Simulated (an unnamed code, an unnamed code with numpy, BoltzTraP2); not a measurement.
## KScSe2 (invented, CuAu-ordered zincblende type): Seebeck coefficient, 900 K against p-type doping, fitted and tested on a withheld row

System: KScSe2 (invented, CuAu-ordered zincblende type), 1 K, 1 Sc and 2 Se in the cell, space group P-4m2. Cell as run: a = 4.312, b = 4.312, c = 7.640 Å, angles 90.0, 90.0, 90.0°, 4 atoms. From the study “Band extrema and thermoelectric coefficients of KScSe2 (invented, CuAu-ordered zincblende type)”.

Method: DFT PBE, scalar-relativistic, plane waves, PAW (unnamed code). Settings shared by all rows: cutoff 420 eV. Semilocal functionals usually give gaps that are too small, and light masses that are too light along with them. Spin–orbit coupling is left out, which can shift and split bands of the heavier elements. The structure was built on a prototype and is not known to exist; its stability against other structures was not tested.

Boltzmann transport in rigid bands with a constant relaxation time, without phonon drag. Mean of the diagonal.

The table, with one value held back:

| p-type doping (cm⁻³) | Seebeck coefficient, 900 K (μV/K) |
| --- | --- |
| 1.000e17 | 1073.9 |
| 1.000e18 | ? |
| 3.000e18 | 781.2 |
| 1.000e19 | 677.4 |
| 3.000e19 | 582.7 |
| 1.000e20 | 478.8 |
| 3.000e20 | 383.6 |
| 1.000e21 | 277.9 |

Q: What Seebeck coefficient, 900 K should the row at p-type doping = 1.000e18 cm⁻³ hold? Fit a suitable law to the other rows.

**Law.** For a non-degenerate semiconductor the Seebeck coefficient moves by (k/e) ln 10 = 198 μV/K for each decade of carriers, a straight line in log10 n. Only rows with |S| over 200 μV/K (a picked bound, near the onset of degeneracy) and past any maximum of |S| are used. In symbols, S = c0 + c1 log10 n, with Seebeck coefficient, 900 K in μV/K.

**Fit.** Least squares on 7 rows: the means are 19.3473 for log10 n and 607.929 for the value; the sums about the means are Sxx = 10.8383 and Sxy = -2155.12. So c1 = Sxy/Sxx = -198.842 and c0 = 607.929 − c1 × 19.3473 = 4454.98.

| p-type doping (cm⁻³) | log10 n | computed | fit | computed − fit |
| --- | --- | --- | --- | --- |
| 1.000e17 | 17 | 1073.9 | 1074.67 | -0.77 |
| 3.000e18 | 18.477 | 781.2 | 780.98 | 0.22 |
| 1.000e19 | 19 | 677.4 | 676.98 | 0.42 |
| 3.000e19 | 19.477 | 582.7 | 582.13 | 0.57 |
| 1.000e20 | 20 | 478.8 | 478.14 | 0.66 |
| 3.000e20 | 20.477 | 383.6 | 383.29 | 0.31 |
| 1.000e21 | 21 | 277.9 | 279.30 | -1.40 |

The slope is -199 μV/K a decade, 100 % of the non-degenerate 198.

**Prediction.** At p-type doping = 1.000e18 cm⁻³, log10 n = 18, so the law predicts 875.82 μV/K. The computed value is 875.8 μV/K, within one unit of its last digit of the prediction. The row lies between fitted rows, so this is an interpolation. The miss is of the size of the rounding of the printed values.

Wall times in the study that this comes from, which may hold more runs than are used here (unnamed code, PBE, KScSe2, 4 atoms, cutoff 420 eV), all on 2 threads of Arm Neoverse V1, shared host:

| run | k-mesh | dense mesh | runs | wall time |
| --- | --- | --- | --- | --- |
| SCF | 4×4×4 | – | 1 | 6.3 s |
| cell relaxation | 4×4×4 | – | 1 | 53 s |
| cell relaxation | 6×6×4 | – | 2 | 23 to 31 s each |
| SCF, dense-mesh levels and bands, from a saved state | 6×6×4 | 14×14×8 | 1 | 53 s |
| SCF and states at listed k-points, from a saved state | 6×6×4 | – | 1 | 55 s |

[Hosts, paths, dates, database ids (printed as entryN), source tags and the programs' standing remarks are cut or masked in the printed files.]
